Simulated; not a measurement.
**InTe2 (built on the sites of a database entry of BiO2): a soft mode frozen in**

Aim: this structure of InTe2 (built on the sites of a database entry of BiO2) is to be tested for unstable modes, and one is followed downhill.

Method: DFT PBE+D3(BJ), scalar-relativistic, plane waves, PAW.

This is a report of a sequence of runs, with most program output left out.

The structure was built from a prototype and need not be the compound's stable phase.

## Step 1: The starting structure

The structure is cubic, space group Fm-3m (No. 225). Conventional cell: a = 7.249 Å, b = 7.249 Å, c = 7.249 Å, α = 90.00°, β = 90.00°, γ = 90.00°. Nearest to In lie 8 Te at 3.14 Å. Te has 4 In at 3.14 Å nearest. Farther neighbours and most contacts between anions are not listed.

## Step 2: Response at finite wavevector

The cell comes from relaxations at this level that are not shown. Stability and thermal properties need the whole zone. Linear response on a 4×4×4 q mesh gives force constants as far as a supercell of that size would.

File input.yaml:

```yaml
crystal:
  lattice:
    - [0.0, 3.6246535423, 3.6246535423]
    - [3.6246535423, 0.0, 3.6246535423]
    - [3.6246535423, 3.6246535423, 0.0]
  atoms:
    - { symbol: In, position: [0.0, 0.0, 0.0] }
    - { symbol: Te, position: [0.75, 0.75, 0.75] }
    - { symbol: Te, position: [0.25, 0.25, 0.25] }
kpoints:
  mp_grid: { grid: [12, 12, 12] }
hamiltonian:
  xc: pbe
  dispersion: d3bj
scf:
  occupations: { method: methfessel_paxton, width: 0.2 }
output:
  eigenvalues: true
phonons:
  method: dfpt
  qmesh: [4, 4, 4]
  temperatures: { t_max: 1000, t_step: 50 }
  qpath:
    path:
      - [[0.0, 0.0, 0.0], [0.5, 0.0, 0.5], [0.625, 0.25, 0.625]]
      - [[0.375, 0.375, 0.75], [0.0, 0.0, 0.0], [0.5, 0.5, 0.5], [0.5, 0.25, 0.75], [0.5, 0.0, 0.5]]
    npoints: 10
```

Launch:

```
dft run input.yaml --threads 8 --pin off --max-ram 14336MiB --backend cpu --events-out ev --progress --plain --runs-dir out
```

The job ended after 6.9 min (8 threads of Intel Xeon Platinum 8488C (Sapphire Rapids), shared host; peak memory 8.1 GiB).

This step gave:

```yaml
volume_per_atom: 31.75 Å³
gap_on_the_k_mesh: 0 eV
sum_rule_residual_before_enforcement: 2.62e-5 eV/Å²
lowest_frequency_on_the_path: -89.70 cm⁻¹
point_group: m-3m
highest_frequency_on_the_path_or_at_a_solved_wavevector: 103.2 cm⁻¹
highest_optical_mode_at_the_zone_centre_no_lo_to_term: 88.92 cm⁻¹
lowest_optical_zone_centre_mode: 38.93 cm⁻¹
lowest_mode_on_the_q_mesh_acoustic_modes_at_gamma_apart: -89.16 cm⁻¹
```

Frequencies (cm⁻¹) solved at each irreducible wavevector; negative means imaginary. Frequencies by wavevector, by row:

| q in reciprocal lattice units | star | mode 1 | mode 2 | mode 3 | mode 4 | mode 5 | mode 6 | mode 7 | mode 8 | mode 9 |
| --- | --- | --- | --- | --- | --- | --- | --- | --- | --- | --- |
| 0 0 0 | 1 | 0 | 0 | 0 | 38.9 | 38.9 | 38.9 | 88.9 | 88.9 | 88.9 |
| 0 0 0.25 | 8 | -38.2 | -38.2 | -28.9 | 31 | 49.9 | 49.9 | 84.1 | 87.7 | 87.7 |
| 0 0 -0.5 | 4 | -64.5 | -41.6 | -41.6 | -36.4 | 42 | 42 | 88 | 88 | 89.5 |
| 0 0.25 0.25 | 6 | -68.6 | -26.6 | -26.6 | 14.6 | 47.8 | 47.8 | 77.9 | 97.8 | 97.8 |
| 0 0.25 -0.5 | 24 | -83 | -56.3 | -48.7 | -18.3 | -14.8 | 44.3 | 85.1 | 95.9 | 98.3 |
| 0 0.25 -0.25 | 12 | -53.5 | -48.1 | -44.5 | -37.9 | 20.7 | 40.2 | 86.2 | 89.7 | 94.3 |
| 0 -0.5 -0.5 | 3 | -89.2 | -62 | -62 | -31.3 | -31.3 | 60.5 | 75.3 | 103.1 | 103.1 |
| 0.25 -0.5 -0.25 | 6 | -81.7 | -70 | -51.8 | -51.8 | -32.6 | 57.9 | 85.8 | 85.8 | 103.2 |

Interpolated from a 4×4×4 q mesh. Phonon branches along the path, in cm⁻¹:

| point | branch 1 | branch 2 | branch 3 | branch 4 | branch 5 | branch 6 | branch 7 | branch 8 | branch 9 |
| --- | --- | --- | --- | --- | --- | --- | --- | --- | --- |
| Γ | 0 | 0 | 0 | 39 | 39 | 39 | 89 | 89 | 89 |
| halfway | -69 | -27 | -27 | 15 | 48 | 48 | 78 | 98 | 98 |
| X | -89 | -62 | -62 | -31 | -31 | 60 | 75 | 103 | 103 |
| halfway | -89 | -63 | -62 | -34 | -31 | 61 | 78 | 101 | 102 |
| U | -85 | -63 | -57 | -38 | -34 | 55 | 82 | 98 | 99 |
| jump to K | -85 | -63 | -57 | -38 | -34 | 55 | 82 | 98 | 99 |
| halfway | -49 | -34 | -33 | -5 | 42 | 43 | 86 | 88 | 92 |
| Γ | 0 | 0 | 0 | 39 | 39 | 39 | 89 | 89 | 89 |
| halfway | -38 | -38 | -29 | 31 | 50 | 50 | 84 | 88 | 88 |
| L | -64 | -42 | -42 | -36 | 42 | 42 | 88 | 88 | 90 |
| halfway | -76 | -57 | -41 | -32 | -12 | 33 | 87 | 91 | 98 |
| W | -82 | -70 | -52 | -52 | -33 | 58 | 86 | 86 | 103 |
| halfway | -88 | -65 | -63 | -35 | -33 | 61 | 80 | 97 | 103 |
| X | -89 | -62 | -62 | -31 | -31 | 60 | 75 | 103 | 103 |

Symmetry leaves 8 wavevectors to solve. The lowest mode among them, the acoustic zeros apart, lies at q = (0, -0.5, -0.5) and is imaginary, 89.2i cm⁻¹, so the energy falls along it.

## Step 3: The mode frozen in, largest atomic shift 0 Å

The mode followed lies at q = (0, 0.25, -0.5) with frequency 83.0i cm⁻¹, one of the unstable modes though not the softest. At small amplitude the distorted cell has space group no. 12 by a symmetry search on the positions. The undistorted cell that holds it gives the zero of energy on the same k mesh.

System of this step: InTe2 (built on the sites of a database entry of BiO2). It takes space group Fm-3m (No. 225, cubic). The conventional cell has a = 7.249 Å, b = 7.249 Å, c = 7.249 Å, α = 90.00°, β = 90.00°, γ = 90.00°. In has 8 Te at 3.14 Å nearest. Nearest to Te lie 4 In at 3.14 Å. Farther neighbours and most contacts between anions are not listed.

File input.yaml:

```yaml
crystal:
  lattice:
    - [0.0, -3.6246535423, -3.6246535423]
    - [7.2493070846, 3.6246535423, -3.6246535423]
    - [3.6246535423, -7.2493070846, 3.6246535423]
  atoms:
    - { symbol: In, position: [0.75, 0.75, 0.5] }
    - { symbol: In, position: [0.5, 0.5, 0.0] }
    - { symbol: In, position: [0.25, 0.25, 0.5] }
    - { symbol: In, position: [0.0, 0.0, 0.0] }
    - { symbol: Te, position: [0.0625, 0.3125, 0.875] }
    - { symbol: Te, position: [0.8125, 0.0625, 0.375] }
    - { symbol: Te, position: [0.5625, 0.8125, 0.875] }
    - { symbol: Te, position: [0.3125, 0.5625, 0.375] }
    - { symbol: Te, position: [0.1875, 0.9375, 0.625] }
    - { symbol: Te, position: [0.9375, 0.6875, 0.125] }
    - { symbol: Te, position: [0.6875, 0.4375, 0.625] }
    - { symbol: Te, position: [0.4375, 0.1875, 0.125] }
kpoints:
  mp_grid: { grid: [8, 4, 8] }
hamiltonian:
  xc: pbe
  dispersion: d3bj
scf:
  occupations: { method: methfessel_paxton, width: 0.2 }
output:
  forces: true
  stress: true
  eigenvalues: true
```

Elapsed: 21 s, on 8 threads; peak memory 3.2 GiB; 2.7 min of CPU time.

This step gave:

```
pressure                         : -0.005684 GPa
energy from the undistorted cell : 0 meV/atom
```

The run ends at a pressure of -0.01 GPa, with forces up to 0.0038 eV/Å.

## Step 4: The mode frozen in, largest atomic shift 0.6 Å

The atoms are moved along the unstable eigenvector, the largest shift by 0.6 Å, with the cell fixed.

File input.yaml:

```yaml
crystal:
  lattice:
    - [0.0, -3.6246535423, -3.6246535423]
    - [7.2493070846, 3.6246535423, -3.6246535423]
    - [3.6246535423, -7.2493070846, 3.6246535423]
  atoms:
    - { symbol: In, position: [0.7468140883, 0.7337831105, 0.5063718234] }
    - { symbol: In, position: [0.5031859117, 0.5162168895, -0.0063718234] }
    - { symbol: In, position: [0.2531859117, 0.2662168895, 0.4936281766] }
    - { symbol: In, position: [-0.0031859117, -0.0162168895, 0.0063718234] }
    - { symbol: Te, position: [0.0555289151, 0.2650740956, 0.8889421699] }
    - { symbol: Te, position: [0.8331879795, 0.000421449, 0.3336240411] }
    - { symbol: Te, position: [0.5694710849, 0.8599259044, 0.8610578301] }
    - { symbol: Te, position: [0.2918120205, 0.624578551, 0.4163759589] }
    - { symbol: Te, position: [0.1944710849, 0.9849259044, 0.6110578301] }
    - { symbol: Te, position: [0.9581879795, 0.625421449, 0.0836240411] }
    - { symbol: Te, position: [0.6805289151, 0.3900740956, 0.6389421699] }
    - { symbol: Te, position: [0.4168120205, 0.249578551, 0.1663759589] }
kpoints:
  mp_grid: { grid: [8, 4, 8] }
hamiltonian:
  xc: pbe
  dispersion: d3bj
scf:
  occupations: { method: methfessel_paxton, width: 0.2 }
output:
  forces: true
  stress: true
  eigenvalues: true
```

The job ended after 17 s (8 threads; peak memory 3.2 GiB).

Numbers from this step:

```yaml
pressure: 1.495 GPa
energy_from_the_undistorted_cell: -91.25 meV/atom
```

The energy, extrapolated to zero smearing, is -91.25 meV/atom against the undistorted cell.

The run ends at a pressure of 1.50 GPa, with forces up to 0.52 eV/Å.

## Step 5: Energy along the mode, all amplitudes (two of the runs are shown above)

An imaginary frequency means negative curvature, so the energy should fall and then rise again as anharmonic terms take over.

Numbers from this step:

```
depth at the lowest point sampled  : 91.25 meV/atom
largest atomic shift at that point : 0.6 Å
```

The energy from the parent by largest atomic shift:

| largest atomic shift (Å) | energy from the parent (meV/atom) |
| --- | --- |
| 0.000 | 0 |
| 0.040 | -1.32 |
| 0.080 | -5.24 |
| 0.140 | -15.3 |
| 0.220 | -33.4 |
| 0.320 | -57.8 |
| 0.450 | -83.0 |
| 0.600 | -91.2 |

Displacement at unit largest shift by atom:

| atom | x (Å) | y (Å) | z (Å) | size |
| --- | --- | --- | --- | --- |
| In1 | -0.16 | -0.16 | 0.16 | 0.27 |
| In2 | 0.16 | 0.16 | -0.16 | 0.27 |
| In3 | 0.16 | 0.16 | -0.16 | 0.27 |
| In4 | -0.16 | -0.16 | 0.16 | 0.27 |
| Te5 | -0.49 | -0.41 | 0.41 | 0.76 |
| Te6 | -1.00 | 0.00 | 0.00 | 1.00 |
| Te7 | 0.49 | 0.41 | -0.41 | 0.76 |
| Te8 | 1.00 | 0.00 | 0.00 | 1.00 |
| Te9 | 0.49 | 0.41 | -0.41 | 0.76 |
| Te10 | -1.00 | 0.00 | 0.00 | 1.00 |
| Te11 | -0.49 | -0.41 | 0.41 | 0.76 |
| Te12 | 1.00 | 0.00 | 0.00 | 1.00 |

The lowest of the steps tried is the last one, at 0.6 Å, 91.2 meV/atom below the parent; the bottom of the well need not coincide with a step.

## Step 6: Relaxation from the frozen mode

Starting from the lowest point found, all atoms and the cell are let go, so that strain and other modes of the same symmetry can join in.

Edit input.yaml of step 4 so:

```diff
@@ -29 +29,6 @@
   eigenvalues: true
+relax:
+  adjacent_minimum: "off"
+  f_tol: 0.002
+  max_steps: 120
+  cell: { stress_tol: 0.03 }
```

Wall time 5.9 min (8 threads); peak memory 3.3 GiB; 46 min of CPU time.

The steps of the relaxation:

| step | energy less that of the first step (eV) | largest force component (eV/Å) | pressure (GPa) | volume (Å³) |
| --- | --- | --- | --- | --- |
| 1 | 0.0000 | 0.4806 | 1.50 | 380.97 |
| 2 | -0.6134 | 0.4804 | -0.64 | 397.62 |
| 3 | -1.1436 | 0.4937 | -0.77 | 399.50 |
| 4 | -1.5615 | 0.4041 | -0.60 | 398.11 |
| 5 | -1.8409 | 0.1927 | -0.37 | 393.73 |
| 6 | -2.0074 | 0.1127 | -0.14 | 387.30 |
| 7 | -2.0969 | 0.2262 | -0.28 | 381.98 |
| 8 | -2.1203 | 0.0971 | 0.16 | 374.47 |
| 9 | -2.1354 | 0.0422 | 0.01 | 374.90 |
| 10 | -2.1390 | 0.0413 | -0.01 | 374.20 |
| 11 | -2.1395 | 0.0240 | 0.00 | 374.42 |
| 12 | -2.1397 | 0.0319 | 0.00 | 374.49 |
| 13 | -2.1400 | 0.0090 | 0.00 | 374.26 |
| 14 | -2.1400 | 0.0023 | 0.01 | 374.21 |
| 15 | -2.1400 | 0.0012 | 0.00 | 374.27 |
| 16* | -2.1400 | 0.0012 | -0.01 | 374.27 |

Relaxation steps marked * repeat the geometry before them on a plane-wave basis chosen anew for their cell, so energy and pressure can jump there.

The run keeps the 4 symmetry operations that it works with, so distortions that break them were not tested.

| cell as run | before | after | change |
| --- | --- | --- | --- |
| a (Å) | 5.126 | 5.256 | +2.5 % |
| b (Å) | 8.879 | 8.862 | -0.2 % |
| c (Å) | 8.879 | 8.455 | -4.8 % |
| α (°) | 99.59 | 90.76 | -8.9 % |
| β (°) | 73.22 | 71.89 | -1.8 % |
| volume (Å³/atom) | 31.75 | 31.19 | -1.8 % |

The atoms that moved most (Å, as changes of fractional coordinates times the final cell):

| atom | dx | dy | dz | length |
| --- | --- | --- | --- | --- |
| In3 | 0.679 | 0.546 | -0.546 | 1.028 |
| In4 | -0.679 | -0.546 | 0.546 | 1.028 |
| Te10 | -0.421 | -0.482 | 0.482 | 0.801 |
| Te8 | 0.421 | 0.482 | -0.482 | 0.801 |
| Te5 | -0.461 | -0.331 | 0.331 | 0.657 |
| Te9 | 0.461 | 0.331 | -0.331 | 0.657 |
| Te6 | 0.428 | -0.030 | 0.030 | 0.431 |
| Te12 | -0.428 | 0.030 | -0.030 | 0.431 |

Final coordinates:

```
In Te
1.0
     0.00000   -3.71666   -3.71666
     7.63553    3.18080   -3.18080
     3.98199   -6.79376    3.07709
In Te
4 8
Direct
  0.73484 0.72203 0.53031
  0.51516 0.52797 0.96969
  0.27316 0.37594 0.45368
  0.97684 0.87406 0.04632
  0.04502 0.19370 0.90995
  0.81738 0.04004 0.36524
  0.56699 0.85154 0.86602
  0.31505 0.70396 0.36990
  0.20498 0.05630 0.59005
  0.93495 0.54604 0.13010
  0.68301 0.39846 0.63398
  0.43262 0.20996 0.13476
```

Numbers from this step:

| Property | Result |
| --- | --- |
| pressure | -0.01300 GPa |
| volume per atom | 31.19 Å³ |

The distorted start has space group C2/m; the relaxation ends in C2/m.

## Step 7: The phases reached

The phases reached along the modes that were followed are set side by side.

Energies are those of the first relaxation, on the mesh of the frozen mode; space group, volume and gap are those of the last relaxation. Phases, by row:

| mode frozen in | space group | energy from parent (meV/atom) | volume (Å³/atom) | gap on mesh (eV) | lowest zone-centre optical mode (cm⁻¹) | largest shift (Å) |
| --- | --- | --- | --- | --- | --- | --- |
| parent | Fm-3m | 0 | 31.75 | 0 | – | – |
| q = (0, -0.5, -0.5), 89i cm⁻¹ | P4_2/nmc | -213.5 | 32.24 | 0 | -22.3 | 0.579 |
| q = (0, 0.25, -0.5), 83i cm⁻¹ | C2/m | -269.6 | 31.19 | 0 | – | 1.255 |

## Step 8: Summary of results

```yaml
unstable_mode_of_the_parent: q = (0, 0.25, -0.5), 83i cm⁻¹
depth_at_the_lowest_point_sampled: 91.2 meV/atom
largest_atomic_shift_at_that_point: 0.6 Å
space_group_reached_within_0p01_a: C2/m
energy_gained_over_the_parent_first_relaxation_on_the_mesh_of_the_frozen_mode: 270 meV/atom
volume_per_atom_phase_reached: 31.2 Å³
```

What this shows: Along this mode the structure falls into C2/m, 270 meV/atom below the parent. At the parent's cell the well is 91.25 meV/atom deep on the steps tried, with its lowest point at a shift of 0.6 Å. That is the last step tried, so the steps alone don't bracket the bottom of the well. Relaxing atoms and cell changes the gain by +178.38 meV/atom against the lowest step (energies at zero smearing). Most of the total comes from this relaxation. The modes of the phase reached were not computed on this path. Of the 2 patterns followed to their end from this parent, this one reaches the lowest energy. Each path keeps the symmetry of its pattern, so a lower phase may lie along a pattern not tried. With no gap, or one that is small against the smearing, the frequencies hang on the k mesh and the smearing, most of all near Kohn anomalies. The phonon runs are without spin polarisation, although the cell has an odd electron count. Spin-orbit coupling is left out, which can matter for the heavy elements here. In the phonons the program treats the change of the C6 weights of the dispersion term with coordination only in part. The starting cell was built on a prototype and not taken from a measurement, so the phase need not exist.

[Logs are printed without paths, hosts, clocks, repeated set-up lines and the standing remarks that a program may print on its own settings, such as how far it seeks lower states.]

[Hosts, paths, dates, database ids (printed as entryN), source tags and the programs' standing remarks are cut or masked in the printed files.]
